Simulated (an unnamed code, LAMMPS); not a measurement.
# How settings change the result for amorphous Al2O3 (155 atoms), part 2 of 3

Aim: see how far forces, energy, pressure and gap of amorphous Al2O3 (155 atoms) move when the settings change, and what each change costs. A setting counts as converged where the r.m.s. difference of forces stays under 1 % of the r.m.s. force.

unnamed code; Kohn-Sham DFT, PBE, PAW (set soft_2), plane waves.

The cell: 62 Al and 93 O. The quench rate of 20 K/ps is orders of magnitude faster than experiment. The network of bonds at the start is that of the classical potential that made the cell. Only the Γ point is sampled in the main run, in a cell whose shortest periodic width is 12 Å.

So far. Step 4 (K-mesh 2×2×2): Forces differ from the reference by 1.4 meV/Å r.m.s., 0.32 % of their size, within a tolerance of 1 %; the energy by -0.42 meV/atom. It took 2.3 min and 9 cycles; the reference's time can't be set against it, since the two runs asked for unlike analyses. Step 5 (Dispersion D4): Forces differ from the reference by 16 meV/Å r.m.s., 3.6 % of their size; the pressure by -2.8 GPa.

## 6. Cutoff 600 eV

The basis is enlarged, to see how much basis error the reference still holds. It goes from 420 to 600 eV.

This step: Kohn-Sham DFT, PBE, PAW (set soft_2), plane waves (unnamed code).

Contents of input.yaml:

```yaml
crystal:
  lattice:
    - [12.2588, 0.0, 0.0]
    - [0.0, 12.2588, 0.0]
    - [0.0, 0.0, 12.2588]
  atoms:
    [... the 155 atom lines of step 3 ...]
kpoints:
  mp_grid: { grid: [1, 1, 1] }
hamiltonian:
  xc: pbe
scf:
  occupations: { method: fixed }
output:
  forces: true
  stress: true
  populations: true
  dos:
    method: { smearing: { sigma: 0.15 } }
    de: 0.1
    projected: { site_lists: { Al: [Al], O: [O] } }
  eigenvalues: true
basis:
  ecutwfc: "600 eV"
```

The run is started by

```sh
dft run input.yaml --threads 4 --pin off --max-ram 8192MiB --backend cpu --events-out ev --progress --plain --runs-dir out
```

Numbers of over 12 decimals in the logs are rounded to 6 here.

The log of the run:

```text
[...]
Crystal: 155 atoms, lattice volume = 1842.230 Å³
Basis set: ecut = 600 eV, 61445 PW (Γ), exchange–correlation on 200×200×200 points (8 copies of the dense FFT grid, shifted against one another)
Bands: 527, of which v1, the nominal top of the filled ones, is band 372 counted from 1 (371 counted from 0)
Symmetry: 1 space group operations
[...]
k-points: 1
[...]
SCF iter   1: F=—  HF=-86303.142855 eV  |F-HF|=—  |Δ(HF+E_count)|=         —  Δρ=2.50e-3  dr2=2.19e-1  ethr=1.77e-3  ⟨swp⟩=6.0  Hψ=1915  notcnv=0  defer=151
[...]
SCF iter   8: F=—  HF=-86303.098327 eV  |F-HF|=—  |Δ(HF+E_count)|=   3.86e-7  Δρ=4.60e-6  dr2=2.96e-7  ethr=1.69e-10  ⟨swp⟩=3.0  Hψ=748  notcnv=0  defer=148
SCF iter   9: F=-86303.098327 eV  HF=-86303.098327 eV  |F-HF|=3.16e-9  |Δ(HF+E_count)|=   3.18e-8  Δρ=9.83e-7  dr2=1.53e-8  ethr=1.34e-11  ⟨swp⟩=23.0  Hψ=3651  notcnv=0
SCF 1 converged in 9 iterations: F = -86303.098327 eV  dr2 = 1.53e-8
[...]
SCF converged after 9 iterations
Free energy (F): -86303.098327 eV
[...]
Internal energy: -86303.098327 eV  (E = F + TS)
E sigma→0 (E₀):  -86303.098327 eV
Fermi energy:    5.204658 eV
[...]
Σ components = -86303.098327   (vs F -86303.098327, Δ=0.00e0)
--- Forces (eV/Å), atoms counted from 1 ---
  atom   1  Al     0.26795691     0.24336007     0.17886219
  atom   2  Al    -0.08050177    -0.00045386     0.11911167
  atom   3  Al    -0.39127096    -0.29779707     0.00877795
  atom   4  Al    -0.41346359    -0.56858574    -0.29040681
[...]
atom 155  O      0.31552668     1.02418222     0.17706103
  max |Σ_I F_I| component: 6.74e-5 eV/Å
--- Stress (GPa, compression-positive) ---
        7.735355      -0.547291      -0.261015
       -0.547296       6.052076      -0.241708
       -0.260996      -0.241708       4.471347
  P = ⅓ Tr σ = 6.0863 GPa (60.863 kbar)
--- Band table (eV) ---
[...]
--- Löwdin populations: 155 sites ---
  site symbol       q [e]
     0     Al      1.6131
     1     Al      1.6166
     2     Al      1.6032
[...]
154      O      6.8439
  spilling = 0.008561 (of n_electrons = 744.000000)
```

It took 21 s on 4 threads of AMD EPYC 9B45 (Zen 5), shared host; peak memory 4.2 GiB; 81 s of CPU time.

Forces differ from the reference by 0.65 meV/Å r.m.s., 0.15 % of their size, well within a tolerance of 1 %; the energy by -3.5 meV/atom. It took 21 s and 9 cycles; the reference's time can't be set against it, since the two runs asked for unlike analyses.

## 7. Functional HSE06

HSE06 mixes in a quarter of exact exchange at short range, which counters self-interaction, at a higher cost.

This step: Kohn-Sham DFT, HSE06, PAW (set soft_2), plane waves (unnamed code).

input.yaml, the sections that differ from step 6:

```yaml
hamiltonian:
  xc: hse06
output:
  forces: true
  stress: true
  populations: true
  dos:
    method: { smearing: { sigma: 0.08 } }
    de: 0.1
    projected: { site_lists: { Al: [Al], O: [O] } }
  eigenvalues: true
# crystal, kpoints, scf: as in step 6
# basis: removed
```

The log of the run:

```text
Warning: output.stress: scf.convergence.dr2_threshold = 1e-7 eV (the SCF's general default) is looser than the 1.6e-9 eV advised for a printed stress (1e-10 eV for each atom of the cell: 155, of which 16 are counted). What an SCF threshold leaves in a stress goes as its square root, and in the free energy as the threshold itself, and one threshold admits the most on a small cell: [...]
Warning: output.stress: scf.exx.energy_threshold = 1e-6 eV is looser than the 1.6e-7 eV advised for a stress under a hybrid functional (1e-8 eV for each atom of the cell: 155, of which 16 are counted). Every SCF of the exchange loop can meet its threshold on dr2 while the loop round them stops early: [...]
[...]
davidson cushion auto → on  (no smearing: the cushion is to keep the highest requested band from converging to the state above it; pin scf.eigensolver.cushion to override)
Crystal: 155 atoms, lattice volume = 1842.230 Å³
Basis set: ecut = 420 eV, 36041 PW (Γ), exchange–correlation on 180×180×180 points (8 copies of the dense FFT grid, shifted against one another)
Bands: 527, of which v1, the nominal top of the filled ones, is band 372 counted from 1 (371 counted from 0)
Symmetry: 1 space group operations
[...]
k-points: 1
[...]
SCF iter   1: F=—  HF=-86302.407840 eV  |F-HF|=—  |Δ(HF+E_count)|=         —  Δρ=2.52e-3  dr2=2.28e-1  ethr=1.77e-3  ⟨swp⟩=11.0  Hψ=3042  notcnv=0
[...]
SCF iter   4: F=—  HF=-86302.420797 eV  |F-HF|=—  |Δ(HF+E_count)|=   7.14e-3  Δρ=3.17e-4  dr2=1.17e-3  ethr=7.77e-7  ⟨swp⟩=7.0  Hψ=1628  notcnv=0
SCF iter   5: F=-86302.421301 eV  HF=-86302.421293 eV  |F-HF|=8.33e-6  |Δ(HF+E_count)|=   4.95e-4  Δρ=9.95e-5  dr2=1.07e-4  ethr=1.57e-7  ⟨swp⟩=5.0  Hψ=1613  notcnv=0
SCF 1 stopped early in 5 iterations: F = -86302.421301 eV  dr2 = 1.07e-4
[...]
Exchange kernel: α = 0.2500, screened, ω = 0.2079 Å⁻¹, Wigner–Seitz truncation, v(0) = 985.8028 eV·Å³, q-mesh 1×1×1, nearest image of the exchange supercell L = 12.26 Å, pair-density grid 60×60×60, without the augmentation charges, whose exchange is taken in its separable form (sized by the pseudopotential files, [...]
Frozen-core exchange: fock
SCF iter   1: F=—  HF=-86320.699154 eV  |F-HF|=—  |Δ(HF+E_count)|=         —  Δρ=6.57e-3  dr2=6.06e-1  ethr=1.43e-7  ⟨swp⟩=13.0  Hψ=3840  notcnv=0
[...]
SCF iter   5: F=—  HF=-86320.722335 eV  |F-HF|=—  |Δ(HF+E_count)|=   3.39e-3  Δρ=2.55e-4  dr2=1.11e-3  ethr=6.55e-8  ⟨swp⟩=5.0  Hψ=1845  notcnv=0
SCF iter   6: F=-86320.722017 eV  HF=-86320.722079 eV  |F-HF|=6.19e-5  |Δ(HF+E_count)|=   2.56e-4  Δρ=6.84e-5  dr2=1.02e-4  ethr=6.55e-8  ⟨swp⟩=4.0  Hψ=1620  notcnv=0
SCF 2 stopped early in 6 iterations: F = -86320.722017 eV  dr2 = 1.02e-4
  Residual-converged pass: ⟨swp⟩=4.0  Hψ=1504  notcnv=0  max |occ|·‖R‖ = 5.5e-6 eV (tolerance 6.7e-6 eV)  dr2=1.03e-4  dr2_onsite=6.96e-6  max |Δocc| = 0.0e0
[...]
hybrid outer 1: dexx = +2.687e-1 eV, tail = 4.11e-4 eV
[...]
Frozen-core exchange: fock
SCF iter   1: F=—  HF=-86320.720046 eV  |F-HF|=—  |Δ(HF+E_count)|=         —  Δρ=3.12e-5  dr2=1.26e-5  ethr=2.76e-7  ⟨swp⟩=7.0  Hψ=1244  notcnv=0
[...]
SCF iter   5: F=-86320.720056 eV  HF=-86320.720056 eV  |F-HF|=2.50e-9  |Δ(HF+E_count)|=   6.75e-9  Δρ=4.64e-7  dr2=8.53e-9  ethr=6.06e-12 (applied; sched 4.47e-12)  ⟨swp⟩=3.0  Hψ=1512  notcnv=0
SCF 3 converged in 5 iterations: F = -86320.720056 eV  dr2 = 8.53e-9
[...]
hybrid outer 2: dexx = +6.335e-6 eV, tail = 5.83e-8 eV, Δε = 3.38e-3 eV (about 4.50e-5 eV left of the loop's levels), ΔF = 2.42e-3 eV/Å (tail 1.55e-4)
hybrid SCF converged: 2 outer / 11 inner (+5 warm-up), last move |dexx| = 6.33e-6 eV, tail = 5.83e-8 eV
Stability not checked: this state was not tested for a lower state beside it, because the functional holds exact exchange (a hybrid, or Hartree-Fock), whose exchange loop this test does not read (fock_operator; see scf.lower_state_search)
Free energy (F): -86320.720057 eV
Frozen-core exchange: fock
[...]
Internal energy: -86320.720057 eV  (E = F + TS)
E sigma→0 (E₀):  -86320.720057 eV
Fermi energy:    4.001563 eV
[...]
Σ components = -86320.720057   (vs F -86320.720057, Δ=0.00e0)
--- Forces (eV/Å), atoms counted from 1 ---
  atom   1  Al     0.21862035     0.36273452     0.18628822
  atom   2  Al    -0.08882855    -0.01923171     0.16905878
  atom   3  Al    -0.43783340    -0.27513295    -0.10047061
  atom   4  Al    -0.43157268    -0.49905582    -0.16584125
[...]
atom 155  O      0.54528702     0.90712151     0.30809155
  max |Σ_I F_I| component: 4.68e-4 eV/Å
--- Stress (GPa, compression-positive) ---
        2.773034      -0.416169      -0.127294
       -0.416172       0.931530      -0.394310
       -0.127278      -0.394309      -0.910868
  P = ⅓ Tr σ = 0.9312 GPa (9.312 kbar)
--- Band table (eV) ---
[...]
--- Löwdin populations: 155 sites ---
  site symbol       q [e]
     0     Al      1.5619
     1     Al      1.5630
     2     Al      1.5491
[...]
154      O      6.8752
  spilling = 0.008928 (of n_electrons = 744.000000)
```

Wall time 3.7 min (4 threads); peak memory 7.2 GiB; 14 min of CPU time.

The program notes that the exchange threshold is loose for the stress and the SCF threshold is loose for the stress.

Forces differ from the reference by 94 meV/Å r.m.s., 22 % of their size; the pressure by -5.2 GPa and the gap by +1.6 eV. It took 3.7 min and 16 cycles; the reference's time can't be set against it, since the two runs asked for unlike analyses.

Numbers from this run:

| Quantity | Value |
| --- | --- |
| free energy | -86320.7201 eV |
| free energy per atom | -556.9079 eV/atom |
| SCF cycles | 16 |
| pressure | 0.9312 GPa |
| r.m.s. force component | 0.409 eV/Å |
| longest force | 1.694 eV/Å |
| Fermi energy | 4.002 eV |
| gap (highest filled to lowest empty level) | 4.357 eV |
| spilling of the projection | 0.008928 |

Length of the force by element and coordination:

| element | coordination | atoms | mean length of the force (eV/Å) | spread | least | most |
| --- | --- | --- | --- | --- | --- | --- |
| Al | all | 62 | 0.568 | 0.291 | 0.0748 | 1.45 |
| Al | 4 | 52 | 0.547 | 0.274 | 0.129 | 1.45 |
| Al | 5 | 10 | 0.674 | 0.348 | 0.0748 | 1.15 |
| O | all | 93 | 0.684 | 0.311 | 0.132 | 1.69 |
| O | 2 | 23 | 0.758 | 0.275 | 0.264 | 1.34 |
| O | 3 | 68 | 0.661 | 0.321 | 0.132 | 1.69 |
| O | 4 | 2 | 0.619 | 0.212 | 0.406 | 0.831 |

Löwdin charges by element and coordination (they lack the spilled electrons, 0.043 e an atom on average):

| element | coordination | atoms | mean charge (e) | spread | least | most |
| --- | --- | --- | --- | --- | --- | --- |
| Al | all | 62 | 1.43 | 0.027 | 1.35 | 1.49 |
| Al | 4 | 52 | 1.44 | 0.0208 | 1.38 | 1.49 |
| Al | 5 | 10 | 1.39 | 0.021 | 1.35 | 1.43 |
| O | all | 93 | -0.881 | 0.0201 | -0.930 | -0.830 |
| O | 2 | 23 | -0.908 | 0.0159 | -0.930 | -0.879 |
| O | 3 | 68 | -0.873 | 0.0106 | -0.893 | -0.830 |
| O | 4 | 2 | -0.844 | 0.0024 | -0.847 | -0.842 |

States in the cell by windows of 1 eV, zero at the Fermi level; the larger projections on atomic orbitals stand beside the total:

| from (eV) | to (eV) | total | O p | Al p |
| --- | --- | --- | --- | --- |
| -14 | -9 | 0.0 | 0.0 | 0.0 |
| -9 | -8 | 17.4 | 13.3 | 1.1 |
| -8 | -7 | 55.3 | 42.6 | 4.3 |
| -7 | -6 | 61.1 | 48.4 | 7.5 |
| -6 | -5 | 80.9 | 67.5 | 9.1 |
| -5 | -4 | 92.7 | 81.7 | 7.7 |
| -4 | -3 | 93.7 | 86.6 | 4.5 |
| -3 | -2 | 89.9 | 85.0 | 2.7 |
| -2 | -1 | 56.1 | 53.4 | 1.6 |
| -1 | 0 | 9.9 | 9.4 | 0.3 |
| 0 | 1 | 1.0 | 1.0 | 0.0 |
| 1 | 4 | 0.0 | 0.0 | 0.0 |
| 4 | 5 | 2.0 | 0.0 | 0.1 |

The curve was stored every 0.100 eV, coarse against its broadening of 0.08 eV, so these counts are rough.

With fixed occupations the program's Fermi level is the highest filled level; weight inside the gap is the broadening of levels at its edges.

Between -22 and -14 eV lie 186 more states.

The levels nearest the highest filled one (over half full), pooled over k-points and spins:

| level less the highest filled one (eV) | occupation |
| --- | --- |
| -1.02 | 2 |
| -0.802 | 2 |
| -0.691 | 2 |
| -0.285 | 2 |
| -0.254 | 2 |
| 0 | 2 |
| 4.36 | 0 |
| 5.77 | 0 |
| 5.91 | 0 |
| 5.97 | 0 |
| 6.12 | 0 |
| 6.24 | 0 |

## 8. A run with a doubtful setting

The input is spoilt on purpose; the run shows how that looks.

This step: Kohn-Sham DFT, PBE, PAW (set soft_2), plane waves (unnamed code).

Contents of input.yaml:

```yaml
crystal:
  lattice:
    - [12.2588, 0.0, 0.0]
    - [0.0, 12.2588, 0.0]
    - [0.0, 0.0, 12.2588]
  atoms:
    - { symbol: Al, position: [0.46474, 0.58807, 0.91526] }
    - { symbol: Al, position: [0.10501, 0.7918, 0.02144] }
    - { symbol: Al, position: [0.26863, 0.75905, 0.23732] }
    - { symbol: Al, position: [0.92562, 0.05735, 0.66717] }
    - { symbol: Al, position: [0.29845, 0.63383, 0.50963] }
    - { symbol: Al, position: [0.17729, 0.03316, 0.66246] }
    - { symbol: Al, position: [0.6336, 0.38014, 0.71147] }
    - { symbol: Al, position: [0.70867, 0.62382, 0.9038] }
    - { symbol: Al, position: [0.61645, 0.64337, 0.70892] }
    - { symbol: Al, position: [0.4493, 0.00632, 0.45425] }
    - { symbol: Al, position: [0.83223, 0.27889, 0.00941] }
    - { symbol: Al, position: [0.62489, 0.15499, 0.57243] }
    - { symbol: Al, position: [0.81814, 0.45421, 0.17081] }
    - { symbol: Al, position: [0.17891, 0.23313, 0.00721] }
    - { symbol: Al, position: [0.01776, 0.86024, 0.79504] }
    - { symbol: Al, position: [0.9214, 0.71081, 0.19588] }
    - { symbol: Al, position: [0.47942, 0.24719, 0.37972] }
    - { symbol: Al, position: [0.68616, 0.25738, 0.19418] }
    - { symbol: Al, position: [0.1846, 0.31442, 0.25538] }
    - { symbol: Al, position: [0.08135, 0.1219, 0.41755] }
    - { symbol: Al, position: [0.31089, 0.4769, 0.715] }
    - { symbol: Al, position: [0.27088, 0.39209, 0.47602] }
    - { symbol: Al, position: [0.97617, 0.09267, 0.05693] }
    - { symbol: Al, position: [0.5012, 0.86999, 0.28605] }
    - { symbol: Al, position: [0.47508, 0.81458, 0.56547] }
    - { symbol: Al, position: [0.32818, 0.88524, 0.85261] }
    - { symbol: Al, position: [0.95504, 0.25636, 0.25524] }
    - { symbol: Al, position: [0.60303, 0.37292, 0.96822] }
    - { symbol: Al, position: [0.66398, 0.784, 0.11054] }
    - { symbol: Al, position: [0.79396, 0.80983, 0.76459] }
    - { symbol: Al, position: [0.22575, 0.7847, 0.65318] }
    - { symbol: Al, position: [0.55948, 0.53807, 0.14141] }
    [... 117 atom lines left out ...]
    - { symbol: O, position: [0.39492, 0.3156, 0.47628] }
    - { symbol: O, position: [0.57311, 0.74874, 0.63586] }
    - { symbol: O, position: [0.81922, 0.30449, 0.23213] }
    - { symbol: O, position: [0.44762, 0.48604, 0.20625] }
    - { symbol: O, position: [0.59891, 0.07622, 0.69414] }
    - { symbol: O, position: [0.97676, 0.18652, 0.68677] }
kpoints:
  mp_grid: { grid: [1, 1, 1] }
hamiltonian:
  xc: pbe
scf:
  occupations: { method: fixed }
  max_iter: 75
output:
  forces: true
```

The log of the run:

```text
Engine: dft, x86_64-unknown-linux-gnu
Pseudopotentials: kind: paw
Pseudopotential: Al, paw, valence charge 3, recommended cutoff 420 eV (normal), Al.paw
Pseudopotential: O, paw, valence charge 6, recommended cutoff 420 eV (normal), O.paw
Functional definition: PBE
  parameter kappa = 0.804
  parameter beta = 0.066725
  exchange = pbe_x(kappa = kappa, mu = beta*pi^2/3)
  correlation = pbe_c(beta = beta)
Crystal: 155 atoms, lattice volume = 1842.230 Å³
Basis set: ecut = 420 eV, 36041 PW (Γ), exchange–correlation on 180×180×180 points (8 copies of the dense FFT grid, shifted against one another)
Bands: 527, of which v1, the nominal top of the filled ones, is band 372 counted from 1 (371 counted from 0)
Symmetry: 1 space group operations
Space group: P1 (ITA 1), of the structure as read, at distance tolerance 1.2e-4 Å
k-points: 1
Non-local potential: Al, projectors of the file, l = 0: 2, l = 1: 2, l = 2: 1
Non-local potential: O, projectors of the file, l = 0: 2, l = 1: 2, l = 2: 1
PAW form: soft (Blöchl's): semilocal exchange-correlation on the pseudo side does not see the compensation charge
PAW one-centre angular grid: Al, 110 points (default); XC on 64 Gauss nodes
PAW one-centre angular grid: O, 110 points (default); XC on 64 Gauss nodes
Initial density: superposition of atomic densities (neutral atoms: chi_scale 0, normalization atom), corrected by the library's trained network
Initial wavefunctions: pseudopotential atomic-orbital guess
Functional: x = pbe(κ = 0.804, μ = 0.219515), c = pbe(β = 0.066725)
SCF iter   1: F=—  HF=-112395.578429 eV  |F-HF|=—  |Δ(HF+E_count)|=         —  Δρ=1.71e0  dr2=2.92e5  ethr=1.77e-3  ⟨swp⟩=48.0  Hψ=26616  notcnv=114  defer=155
preconditioner: auto → Resta (q_TF=auto, 2.346 Å⁻¹)  ε∞=1.3  [insulator: Δε(μ)=0.204 eV  Ē_g=28.522 eV  n_scr=388 (ndim 8)  ℏωp=16.8 eV  f_vac=0.149  ε∞_Penn≈1.3  vacuum switching on, ρ_ref=5.9e-2 e/Å³]
SCF iter   2: F=—  HF=-218787.265340 eV  |F-HF|=—  |Δ(HF+E_count)|=    1.06e5  Δρ=1.38e0  dr2=4.34e5  ethr=1.77e-3  ⟨swp⟩=46.0  Hψ=26931  notcnv=253  defer=155
SCF iter   3: F=—  HF=-124770.375798 eV  |F-HF|=—  |Δ(HF+E_count)|=    9.40e4  Δρ=1.05e0  dr2=1.38e5  ethr=1.77e-3  ⟨swp⟩=46.0  Hψ=23898  notcnv=123  defer=155
SCF iter   4: F=—  HF=-100574.067510 eV  |F-HF|=—  |Δ(HF+E_count)|=    2.42e4  Δρ=8.61e-1  dr2=7.57e4  ethr=1.77e-3  ⟨swp⟩=46.0  Hψ=20789  notcnv=34  defer=155
SCF iter   5: F=—  HF=-90331.680048 eV  |F-HF|=—  |Δ(HF+E_count)|=    1.02e4  Δρ=6.91e-1  dr2=4.91e4  ethr=1.77e-3  ⟨swp⟩=46.0  Hψ=16513  notcnv=5  defer=155
```

The job ended after 60 s (4 threads; peak memory 2.5 GiB).

Residual by cycle:

cycle, log10 residual and a bar from the least value:
```
        1        5.5 #########################
        2        5.6 ##############################
        3        5.1 ##############
        4        4.9 ######
        5        4.7
```

The run was cut off at its time limit.

After 5 cycles the residual stands at 49100.

The change made on purpose: crystal.atoms[86].position = [0.49239741, 0.2876, 0.02209].

## 9. The ladder side by side

Differences are against the plane-wave reference (Kohn-Sham DFT, PBE, PAW (set soft_2), plane waves), whose r.m.s. force component is 0.431 eV/Å. Energies are set beside the reference only for runs with its functional, potentials and electron count. The program adds a Pulay correction for the finite basis to its stress, so pressure follows the cutoff otherwise than in a code without one. Times are for 4 threads of AMD EPYC 9B45 (Zen 5), shared host. The reference's time includes ELF and grids, which some other runs skip.

| run | Δ force, r.m.s. (meV/Å) | share of r.m.s. force (%) | Δ energy (meV/atom) | Δ pressure (GPa) | Δ gap (eV) | cycles | time | host memory (GiB) |
| --- | --- | --- | --- | --- | --- | --- | --- | --- |
| reference | - | - | - | - | - | 9 | 15 s | 2.8 |
| k-mesh 2×2×2 | 1.38 | 0.319 | -0.423 | 0.0074 | -0.0022 | 9 | 2.3 min | 7.3 |
| dispersion D4 | 15.5 | 3.61 | - | -2.76 | 0 | 9 | 16 s | 2.7 |
| cutoff 600 eV | 0.651 | 0.151 | -3.52 | 0.0037 | 7.0e-4 | 9 | 21 s | 4.2 |
| functional HSE06 | 93.9 | 21.8 | - | -5.15 | 1.64 | 16 | 3.7 min | 7.2 |

(Continued in part 3 of 3.)

[Logs are printed without paths, hosts, clocks, repeated set-up lines and the standing remarks that a program may print on its own settings, such as how far it seeks lower states.]

[Hosts, paths, dates, database ids (printed as entryN), source tags and the programs' standing remarks are cut or masked in the printed files.]
